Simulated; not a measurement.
Computed results, one entry a study.

```
Ca2ZnSbN (built on the sites of a database entry of Ca2ZnN2): phonons and vibrat
1.0
    -2.05953    2.05953    7.27010
     2.05953   -2.05953    7.27010
     2.05953    2.05953   -7.27010
Ca Zn N Sb
2 1 1 1
Direct
  0.30823 0.30823 0.00000
  0.65105 0.65105 0.00000
  0.02789 0.02789 0.00000
  0.15194 0.15194 0.00000
  0.86088 0.86088 0.00000
# method: DFT PBEsol, scalar-relativistic, plane waves, PAW
# program: unnamed code
# settings of one run: cutoff 420 eV, 12×12×12 k-mesh, Methfessel-Paxton occupations, smearing width 0.2 eV
# cost: 1 run, 6.7 min in all on 8 threads of Arm Neoverse V1, shared host (the runs of this entry)
# notes: The structure was built from a prototype and need not be the compound’s stable phase. With no gap, or one that is small against the smearing, the frequencies hang on the k mesh and the smearing, most of all near Kohn anomalies. Spin-orbit coupling is left out, which can matter for the heavy elements here. The starting cell was built on a prototype and not taken from a measurement, so the phase need not exist. These are harmonic frequencies at zero temperature: anharmonic shifts, linewidths and thermal expansion are left out.
# space group (within 0.01 Å): I4mm
# volume per atom: 24.7 Å³
# electronic character: no gap on this mesh
# highest optical mode at the zone centre (no LO-TO term): 719 cm⁻¹
# lowest optical zone-centre mode: -160 cm⁻¹
# imaginary modes at Γ (the only wavevector solved): yes
```

[Logs are printed without paths, hosts, clocks, repeated set-up lines and the standing remarks that a program may print on its own settings, such as how far it seeks lower states.]

[Hosts, paths, dates, database ids (printed as entryN), source tags and the programs' standing remarks are cut or masked in the printed files.]
